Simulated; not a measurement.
## AlN/ScN superlattices of n and n bilayers along [0001]: modes against thickness

Aim: how do the zone-centre modes of AlN/ScN superlattices of n and n bilayers along [0001] change with n?

Method: DFT PBEsol, scalar-relativistic, plane waves, PAW; PAW set soft_1.

The structure was built from a prototype and need not be the compound's stable phase.

### 1. The structure

Symmetry: P3m1, No. 156, trigonal system. The conventional cell has a = 3.330 Å, b = 3.330 Å, c = 5.090 Å, α = 90.00°, β = 90.00°, γ = 120.00°. Nearest to Al lie 4 N at 1.92 to 2.02 Å. Nearest to N lie 1 Al at 1.92 Å and 3 Sc at 2.02 Å. Nearest to Sc lie 4 N at 1.92 to 2.02 Å. Nearest to N lie 1 Sc at 1.92 Å and 3 Al at 2.02 Å. Farther neighbours and most contacts between anions are not listed.

### 2. First relaxation: n = 1

Cell and atoms are relaxed together, until forces and stress fall under their thresholds.

The cell for n = 1 and its atoms are relaxed.

File input.yaml:

```yaml
crystal:
  lattice:
    - [3.33, 0.0, 0.0]
    - [-1.665, 2.88386, 0.0]
    - [0.0, 0.0, 5.09]
  atoms:
    - { symbol: Al, position: [0.333333, 0.666667, 0.0] }
    - { symbol: "N", position: [0.333333, 0.666667, 0.378] }
    - { symbol: Sc, position: [0.666667, 0.333333, 0.5] }
    - { symbol: "N", position: [0.666667, 0.333333, 0.878] }
kpoints:
  mp_grid: { grid: [9, 9, 6] }
hamiltonian:
  xc: pbesol
  pseudopotentials: { kind: paw, paw: { folder: soft_1 }, xc_functional: pbe }
scf:
  occupations: { method: gaussian, width: 0.02 }
output:
  forces: true
  stress: true
  eigenvalues: true
relax:
  adjacent_minimum: "off"
  f_tol: 0.004
  max_steps: 80
  cell: { stress_tol: 0.04 }
```

Launch:

```console
$ dft run input.yaml --threads 8 --pin off --max-ram 20480MiB --backend cpu --events-out ev --progress --plain --runs-dir out
```

Numbers of over 12 decimals in the logs are rounded to 6 here.

The log of the run:

```text
[...]
cell:  # Å, volume = 48.9158 Å³
    - [3.328186, 0, 5.410062352795763e-19]
    - [-1.664093, 2.882293, -2.7050311763978735e-19]
    - [8.269441234842449e-19, 0, 5.099220]
  atoms:
    - { symbol: Al, position: [0.333333, 0.666667, -0.00192426] }
    - { symbol: N, position: [0.333333, 0.666667, 0.367195] }
    - { symbol: Sc, position: [0.666667, 0.333333, 0.485008] }
    - { symbol: N, position: [0.666667, 0.333333, 0.905721] }
[key lines of the parts left out:]
SCF converged after 6 iterations
Free energy (F): -3398.946355 eV
Fermi energy:    9.327023 eV
P = ⅓ Tr σ = 0.0004 GPa (0.004 kbar)
```

Wall time 7.3 s (8 threads of Arm Neoverse V2, shared host); peak memory 0.47 GiB.

Step by step:

```csv
step,energy less that of the first step (eV),largest force component (eV/Å),pressure (GPa),volume (Å³)
1,0.0000,3.5094,3.19,48.88
2,-0.2476,1.3762,-0.39,49.28
3,-0.3157,0.4210,0.44,48.91
4,-0.3235,0.1375,0.24,48.92
5,-0.3251,0.0374,-0.08,48.99
6,-0.3256,0.0190,-0.03,48.94
7,-0.3258,0.0005,0.00,48.92
8*,-0.3259,0.0005,0.00,48.92
```

Relaxation steps marked * repeat the geometry before them on a plane-wave basis chosen anew for their cell, so energy and pressure can jump there.

The run keeps the 6 symmetry operations that it works with, so distortions that break them were not tested.

```csv
"conventional cell, symmetrised",before,after,change
a (Å),3.330,3.328,-0.1 %
b (Å),3.330,3.328,-0.1 %
c (Å),5.090,5.099,+0.2 %
volume (Å³/atom),12.22,12.23,+0.1 %
```

The atoms that moved most (Å, as changes of fractional coordinates times the final cell):

```csv
atom,dx,dy,dz,length
N4,0.000,0.000,0.141,0.141
Sc3,0.000,0.000,-0.076,0.076
N2,0.000,0.000,-0.055,0.055
Al1,0.000,0.000,-0.010,0.010
```

Final coordinates:

```xyz
4
Lattice="3.3282 0.0000 0.0000 -1.6641 2.8823 0.0000 0.0000 0.0000 5.0992" Properties=species:S:1:pos:R:3 pbc="T T T"
Al    0.0000    1.9215   -0.0098
N     0.0000    1.9215    1.8724
Sc    1.6641    0.9608    2.4732
N     1.6641    0.9608    4.6185
```

Numbers from this step:

| Property | Result |
| --- | --- |
| pressure | 3.79e-4 GPa |
| gap on the k-mesh | 3.260 eV |
| volume per atom | 12.23 Å³ |

The relaxation ends at 12.23 Å³/atom.

The cell grew by 0.1 % in volume. From the first step to the last the energy fell by 0.326 eV, across changes of basis, and the largest move was 0.14 Å (N4).

### 3. A member of the series: n = 1

The relaxation for n = 1 is finished with tight tolerances.

input.yaml, the sections that differ from step 2:

```yaml
crystal:
  lattice:
    - [3.3281856051, 0.0, 0.0]
    - [-1.6640928026, 2.8822932826, 0.0]
    - [0.0, 0.0, 5.0992198491]
  atoms:
    - { symbol: Al, position: [0.3333333333, 0.6666666667, -0.0019242644] }
    - { symbol: "N", position: [0.3333333333, 0.6666666667, 0.3671949906] }
    - { symbol: Sc, position: [0.6666666667, 0.3333333333, 0.4850084669] }
    - { symbol: "N", position: [0.6666666667, 0.3333333333, 0.9057208069] }
scf:
  occupations: { method: fixed }
relax:
  adjacent_minimum: "off"
  f_tol: 0.001
  max_steps: 60
  cell: { stress_tol: 0.01 }
# kpoints, hamiltonian, output: as in step 2
```

The log of the run:

```text
[...]
Crystal: 4 atoms, lattice volume = 48.916 Å³
Basis set: ecut = 420 eV, 953 PW (Γ), exchange–correlation on 48×48×72 points (8 copies of the dense FFT grid, shifted against one another)
Bands: 16, of which v1, the nominal top of the filled ones, is band 12 counted from 1 (11 counted from 0)
Symmetry: 6 space group operations
[...]
k-points: 62 of 486 (time reversal used)
[...]
cell:  # Å, volume = 48.9158 Å³
    - [3.328186, 2.8867483701929277e-11, 0.0]
    - [-1.664093, 2.882293, 0.0]
    - [0.0, 0.0, 5.0992198491]
  atoms:
    - { symbol: Al, position: [0.333333, 0.666667, -0.0019242644] }
    - { symbol: N, position: [0.333333, 0.666667, 0.3671949906] }
    - { symbol: Sc, position: [0.666667, 0.333333, 0.4850084669] }
    - { symbol: N, position: [0.666667, 0.333333, 0.9057208069] }
[key lines of the parts left out:]
SCF converged after 8 iterations
Free energy (F): -3398.946355 eV
Fermi energy:    7.697144 eV
P = ⅓ Tr σ = 0.0004 GPa (0.004 kbar)
```

The job ended after 2 s (8 threads; peak memory 0.45 GiB).

Little changed from the start: no atom moved by 0.005 Å and no cell edge by 0.1 %.

The largest force component left is 0.48 meV/Å.

### 4. Zone-centre modes of the member: n = 1

The zone-centre modes follow for n = 1, with the response to a field.

input.yaml, the sections that differ from step 3:

```yaml
crystal:
  lattice:
    - [3.3281856051, 0.0, 0.0]
    - [-1.6640928026, 2.8822932825, 0.0]
    - [0.0, 0.0, 5.0992198491]
  atoms:
    - { symbol: Al, position: [0.3333333333, 0.6666666667, -0.0019242644] }
    - { symbol: "N", position: [0.3333333333, 0.6666666667, 0.3671949906] }
    - { symbol: Sc, position: [0.6666666667, 0.3333333333, 0.4850084669] }
    - { symbol: "N", position: [0.6666666667, 0.3333333333, 0.9057208069] }
output:
  eigenvalues: true
phonons:
  method: dfpt
  dielectric: true
  rigid_motions: translations
# kpoints, hamiltonian, scf: as in step 3
# relax: removed
```

The log of the run:

```text
[...]
Crystal: 4 atoms, lattice volume = 48.916 Å³
Basis set: ecut = 420 eV, 953 PW (Γ), exchange–correlation on 48×48×72 points (8 copies of the dense FFT grid, shifted against one another)
Bands: 16, of which v1, the nominal top of the filled ones, is band 12 counted from 1 (11 counted from 0)
Symmetry: 6 space group operations
k-points: 140 of 486 (irreducible under 2 space group operations, time reversal used)
[...]
SCF iter   1: F=—  HF=-3401.147643 eV  |F-HF|=—  |Δ(HF+E_count)|=         —  Δρ=9.56e-2  dr2=6.89e0  ethr=3.10e-3  ⟨swp⟩=4.0  Hψ=9749  notcnv=0  defer=113
[...]
SCF iter  11: F=-3398.946355 eV  HF=-3398.946355 eV  |F-HF|=1.82e-11  |Δ(HF+E_count)|=  6.80e-10  Δρ=3.17e-7  dr2=2.79e-11  ethr=1.00e-12  ⟨swp⟩=7.0  Hψ=12832  notcnv=0
SCF 1 converged in 11 iterations: F = -3398.946355 eV  dr2 = 2.79e-11
[...]
NSCF: frozen V_eff on 4 k-points
DFPT response loops at Γ: preconditioner auto → none (the input reference at scf.mixing.eps_inf says where Resta's filter doesn't serve); β = 0.50; Broyden in place of MSR1
── the response to a field inside a basis, on 10×10×6 k-points: an SCF that follows is theirs, and a resumed run solves both again ──
Bands: 13, of which v1, the nominal top of the filled ones, is band 12 counted from 1 (11 counted from 0)
k-points: 165 of 600 (irreducible under 2 space group operations, time reversal used)
[...]
Eigensolver: Dense (165 Hₖ)
SCF iter   1: F=—  HF=-3398.945033 eV  |F-HF|=—  |Δ(HF+E_count)|=         —  Δρ=1.81e-4  dr2=2.45e-6  ethr=1.00e-1
[...]
SCF iter   4: F=-3398.945036 eV  HF=-3398.945036 eV  |F-HF|=1.88e-8  |Δ(HF+E_count)|=   2.82e-8  Δρ=7.43e-6  dr2=2.85e-8  ethr=2.81e-9
SCF 1 converged in 4 iterations: F = -3398.945036 eV  dr2 = 2.85e-8
[...]
SCF converged after 11 iterations
Free energy (F): -3398.946355 eV
[...]
Internal energy: -3398.946355 eV  (E = F + TS)
E sigma→0 (E₀):  -3398.946355 eV
Fermi energy:    7.697142 eV
[...]
--- Band table (eV; the first three rows and the last of 140) ---
  k-point 0: bands = [... 8 lower, 6.2073, 7.0687, 7.0687, 7.5120, 10.9583, 12.8213, 12.8213, 14.5241]
  k-point 1: bands = [... 8 lower, 6.1919, 7.0685, 7.0685, 7.1821, 11.3076, 12.9130, 12.9130, 14.7540]
  k-point 2: bands = [... 8 lower, 6.1610, 6.5877, 7.0690, 7.0690, 12.0571, 13.1039, 13.1039, 14.4294]
  k-point 139: bands = [... 8 lower, 5.2184, 6.7242, 6.7746, 7.6088, 11.8941, 12.5036, 13.3739, 14.4049]
--- Phonons (Γ-DFPT): 8 representative perturbations + reference, on 140 of 486 k-points (Σ response iterations 24) ---
  k mesh reduced under 2 symmetry operations, with k and −k counted as one. Each operation leaves every solved perturbation unchanged. A smaller set is not considered because the run solves the response to a homogeneous field
  ASR residual: 2.520e-4 → 0.000e0 eV/Å²; symmetrization residual: 1.556e-4 eV/Å²
  ASR residual per site (eV/Å²): 2.52e-4 5.63e-5 4.71e-5 1.42e-4
  Γ frequencies (cm⁻¹): 0.00 0.00 0.00 209.27 209.27 389.80 516.06 516.06 524.46 627.72 627.72 658.80
  ε∞ (high-frequency dielectric tensor):
        5.932626    -0.000000     0.000000
       -0.000000     5.932626     0.000000
        0.000000     0.000000     5.925715
  ε⁰ (static dielectric tensor: ions relaxed, cell fixed):
       11.072346    -0.000000     0.000000
       -0.000000    11.072346     0.000000
        0.000000     0.000000    13.335082
  ε⁰ − ε∞ (ionic part):
        5.139721    -0.000000     0.000000
       -0.000000     5.139721     0.000000
        0.000000     0.000000     7.409368
  softest optical mode at Γ: 209.27 cm⁻¹; the repairs (sum rule, projections) moved no ω² at Γ by more than (6.24 cm⁻¹)²
  Born effective charges Z* (e; rows j = field, columns β = displacement):
    site 0:
         2.60996   -0.00000    0.00000
        -0.00000    2.60996    0.00000
         0.00000    0.00000    2.83316
    site 1:
        -3.25862    0.00000   -0.00000
         0.00000   -3.25862   -0.00000
        -0.00000   -0.00000   -2.73530
    site 2:
         3.19396   -0.00000    0.00000
        -0.00000    3.19396    0.00000
         0.00000    0.00000    3.06915
    site 3:
        -2.54531    0.00000   -0.00000
         0.00000   -2.54531   -0.00000
        -0.00000   -0.00000   -3.16702
  Z* charge neutrality: 8.682e-4 e pre-enforcement
  solved inside a basis spanned on kpoints, on 10×10×6 k-points, its susceptibility summed on 14×14×8: ε∞ is read to err by 1.8e-2, Z* by 1.2e-2 e (field_mesh: kpoints solves on kpoints); Z* is corrected for what the basis lacks
  optical modes at Γ without the LO–TO term, one row a degenerate level:
      ω (cm⁻¹)  modes    IR ((D/Å)²/amu)
        209.27      2             0.0029
        389.80      1            10.1147
        516.06      2            30.0927
        524.46      1            24.9772
        627.72      2            48.3452
        658.80      1             5.4491
  optical modes at Γ + LO–TO along q̂ = [1.0000, 0.0000, 0.0000]:
      ω (cm⁻¹)  modes    IR ((D/Å)²/amu)
        209.27      1             0.0014
        209.28      1             0.0004
        389.80      1            10.1147
        516.06      1            15.0464
        524.46      1            24.9772
        551.01      1             1.3443
        627.72      1            24.1726
        658.80      1             5.4491
        803.11      1            37.8758
  optical modes at Γ + LO–TO along q̂ = [0.0000, 1.0000, 0.0000]:
      ω (cm⁻¹)  modes    IR ((D/Å)²/amu)
        209.27      1             0.0014
        209.28      1             0.0004
        389.80      1            10.1147
        516.06      1            15.0464
        524.46      1            24.9772
        551.01      1             1.3443
        627.72      1            24.1726
        658.80      1             5.4491
        803.11      1            37.8758
  optical modes at Γ + LO–TO along q̂ = [0.0000, 0.0000, 1.0000]:
      ω (cm⁻¹)  modes    IR ((D/Å)²/amu)
        209.27      2             0.0029
        420.20      1             0.9555
        516.06      2            30.0927
        624.52      1             3.7820
        627.72      2            48.3452
        769.89      1            35.8036
```

Wall time 31 s (8 threads); peak memory 1 GiB; 3.7 min of CPU time.

The column dr2 measures how far the density is from self-consistency, as an energy; F and HF (Harris–Foulkes) agree once it is small.

Numbers from this step:

```yaml
sum_rule_residual_before_enforcement: 2.52e-4 eV/Å²
miss_of_the_charge_sum_rule: 8.68e-4 e
estimated_error_of_the_dielectric_tensor: 0.01770
estimated_error_of_the_born_charges: 0.01223 e
point_group: 3m
mean_high_frequency_dielectric_constant: 5.930
largest_born_charge_third_of_the_trace: 3.152 e
mean_static_dielectric_constant: 11.83
top_of_the_zone_centre_spectrum_with_the_field: 803.1 cm⁻¹
highest_mode_at_the_zone_centre_of_this_cell_no_lo_to_term: 658.8 cm⁻¹
lowest_mode_at_the_zone_centre_of_this_cell_translations_apart: 209.3 cm⁻¹
```

Without the LO-TO term. Patterns of degenerate modes are one choice out of their space. Modes at Γ, with each element's share of the kinetic energy:

```csv
mode,frequency (cm⁻¹),symmetry,Al %,N %,Sc %
1,0.0,acoustic,27,28,45
2,0.0,acoustic,27,28,45
3,0.0,acoustic,27,28,45
4,209.3,E,42,25,33
5,209.3,E,42,25,33
6,389.8,A1,20,26,54
7,516.1,E,31,69,0
8,516.1,E,31,69,0
9,524.5,A1,45,54,0
10,627.7,E,0,78,22
11,627.7,E,0,78,22
12,658.8,A1,8,92,0
```

Displacements in mode 5 (209.3 cm⁻¹), the largest set to 1:
```
Al1  0.01  1.00  0.00
N2  -0.01 -0.60  0.00
Sc3 -0.01 -0.69  0.00
N4   0.01  0.90  0.00
```

Displacements in mode 12 (658.8 cm⁻¹), the largest set to 1:
```
Al1  0.00  0.00 -0.23
N2   0.00  0.00  1.00
Sc3  0.00  0.00 -0.03
N4   0.00  0.00 -0.45
```

Levels of the cell without the LO-TO term. Infrared lines, with heights relative to the strongest:

```csv
position (cm⁻¹),label,relative intensity
209,E,0.0
390,A1,21
516,E,62
524,A1,52
628,E,100
659,A1,11
```

Without the field, and with the three translations set apart, the lowest mode of the cell is real, 209 cm⁻¹, and the highest lies at 658.8 cm⁻¹.

### 5. First relaxation: n = 4

The cell for n = 4 and its atoms are relaxed.

System of this step: ScAlN2. Symmetry: P3m1, No. 156, trigonal system. Conventional cell: a = 3.330 Å, b = 3.330 Å, c = 20.360 Å, α = 90.00°, β = 90.00°, γ = 120.00°. Nearest to Al lie 4 N at 1.92 to 2.02 Å. Nearest to N lie 4 Al at 1.92 to 2.02 Å. N has 4 Al at 1.92 to 2.02 Å nearest. Farther neighbours and most contacts between anions are not listed.

File input.yaml:

```yaml
crystal:
  lattice:
    - [3.33, 0.0, 0.0]
    - [-1.665, 2.88386, 0.0]
    - [0.0, 0.0, 20.36]
  atoms:
    - { symbol: Al, position: [0.333333, 0.666667, 0.0] }
    - { symbol: "N", position: [0.333333, 0.666667, 0.0945] }
    - { symbol: Al, position: [0.666667, 0.333333, 0.125] }
    - { symbol: "N", position: [0.666667, 0.333333, 0.2195] }
    - { symbol: Al, position: [0.333333, 0.666667, 0.25] }
    - { symbol: "N", position: [0.333333, 0.666667, 0.3445] }
    - { symbol: Al, position: [0.666667, 0.333333, 0.375] }
    - { symbol: "N", position: [0.666667, 0.333333, 0.4695] }
    - { symbol: Sc, position: [0.333333, 0.666667, 0.5] }
    - { symbol: "N", position: [0.333333, 0.666667, 0.5945] }
    - { symbol: Sc, position: [0.666667, 0.333333, 0.625] }
    - { symbol: "N", position: [0.666667, 0.333333, 0.7195] }
    - { symbol: Sc, position: [0.333333, 0.666667, 0.75] }
    - { symbol: "N", position: [0.333333, 0.666667, 0.8445] }
    - { symbol: Sc, position: [0.666667, 0.333333, 0.875] }
    - { symbol: "N", position: [0.666667, 0.333333, 0.9695] }
kpoints:
  mp_grid: { grid: [9, 9, 2] }
hamiltonian:
  xc: pbesol
  pseudopotentials: { kind: paw, paw: { folder: soft_1 }, xc_functional: pbe }
scf:
  occupations: { method: gaussian, width: 0.02 }
output:
  forces: true
  stress: true
  eigenvalues: true
relax:
  adjacent_minimum: "off"
  f_tol: 0.004
  max_steps: 80
  cell: { stress_tol: 0.04 }
```

The log of the run:

```text
[...]
Crystal: 16 atoms, lattice volume = 195.522 Å³
Basis set: ecut = 420 eV, 3861 PW (Γ), exchange–correlation on 48×48×288 points (8 copies of the dense FFT grid, shifted against one another)
Bands: 64, of which v1, the nominal top of the filled ones, is band 48 counted from 1 (47 counted from 0)
Symmetry: 6 space group operations
[...]
- { symbol: Sc, position: [0.333333, 0.666667, 0.482641] }
    - { symbol: N, position: [0.333333, 0.666667, 0.583985] }
    - { symbol: Sc, position: [0.666667, 0.333333, 0.617823] }
    - { symbol: N, position: [0.666667, 0.333333, 0.719077] }
    - { symbol: Sc, position: [0.333333, 0.666667, 0.752869] }
    - { symbol: N, position: [0.333333, 0.666667, 0.854154] }
    - { symbol: Sc, position: [0.666667, 0.333333, 0.888114] }
    - { symbol: N, position: [0.666667, 0.333333, 0.990527] }
[key lines of the parts left out:]
SCF converged after 8 iterations
Free energy (F): -13596.101667 eV
Fermi energy:    9.225493 eV
P = ⅓ Tr σ = 0.0018 GPa (0.018 kbar)
```

The job ended after 63 s (8 threads; peak memory 0.94 GiB; 7.9 min of CPU time).

Relaxation path:

```csv
step,energy less that of the first step (eV),largest force component (eV/Å),pressure (GPa),volume (Å³)
1,0.0000,3.3958,2.89,195.52
2,-0.8490,1.4886,-0.16,196.95
3,-1.1824,0.7435,0.59,195.18
4,-1.2389,0.2698,0.12,195.78
5,-1.2423,0.2193,0.25,195.30
6,-1.2540,0.0724,0.02,195.74
7,-1.2545,0.0448,-0.02,195.80
8,-1.2546,0.0254,0.00,195.75
9,-1.2546,0.0176,0.00,195.76
10,-1.2547,0.0007,0.00,195.76
11*,-1.2569,0.0009,0.02,195.76
12,-1.2570,0.0021,0.00,195.79
13*,-1.2570,0.0021,0.00,195.79
```

Relaxation steps marked * repeat the geometry before them on a plane-wave basis chosen anew for their cell, so energy and pressure can jump there.

Forces are held to the 6 operations that the run works with; a distortion that breaks them can't arise in this run.

```csv
"conventional cell, symmetrised",before,after,change
a (Å),3.330,3.293,-1.1 %
b (Å),3.330,3.293,-1.1 %
c (Å),20.360,20.845,+2.4 %
volume (Å³/atom),12.22,12.24,+0.1 %
```

The atoms that moved most (Å, as changes of fractional coordinates times the final cell):

```csv
atom,dx,dy,dz,length
N16,0.000,0.000,0.438,0.438
N8,0.000,0.000,-0.391,0.391
Sc9,0.000,0.000,-0.362,0.362
Al1,0.000,0.000,0.320,0.320
Al7,0.000,0.000,-0.302,0.302
Sc15,0.000,0.000,0.273,0.273
N2,0.000,0.000,0.247,0.247
N10,0.000,0.000,-0.219,0.219
```

The relaxed structure:

```cif
data_structure
_symmetry_space_group_name_H-M 'P 1'
_symmetry_Int_Tables_number 1
_cell_length_a 3.2932
_cell_length_b 3.2932
_cell_length_c 20.8453
_cell_angle_alpha 90.000
_cell_angle_beta 90.000
_cell_angle_gamma 120.000
_cell_volume 195.79
loop_
_atom_site_label
_atom_site_type_symbol
_atom_site_fract_x
_atom_site_fract_y
_atom_site_fract_z
_atom_site_occupancy
Al1 Al 0.33333 0.66667 0.01533 1
N2 N 0.33333 0.66667 0.10637 1
Al3 Al 0.66667 0.33333 0.13018 1
N4 N 0.66667 0.33333 0.22141 1
Al5 Al 0.33333 0.66667 0.24555 1
N6 N 0.33333 0.66667 0.33671 1
Al7 Al 0.66667 0.33333 0.36051 1
N8 N 0.66667 0.33333 0.45075 1
Sc9 Sc 0.33333 0.66667 0.48264 1
N10 N 0.33333 0.66667 0.58399 1
Sc11 Sc 0.66667 0.33333 0.61782 1
N12 N 0.66667 0.33333 0.71908 1
Sc13 Sc 0.33333 0.66667 0.75287 1
N14 N 0.33333 0.66667 0.85415 1
Sc15 Sc 0.66667 0.33333 0.88811 1
N16 N 0.66667 0.33333 0.99053 1
```

Numbers from this step:

* pressure: 0.001850 GPa
* gap on the k-mesh: 2.640 eV
* volume per atom: 12.24 Å³

The relaxation ends at 12.24 Å³/atom.

(Continued in part 2 of 2.)

[Logs are printed without paths, hosts, clocks, repeated set-up lines and the standing remarks that a program may print on its own settings, such as how far it seeks lower states.]

[Hosts, paths, dates, database ids (printed as entryN), source tags and the programs' standing remarks are cut or masked in the printed files.]
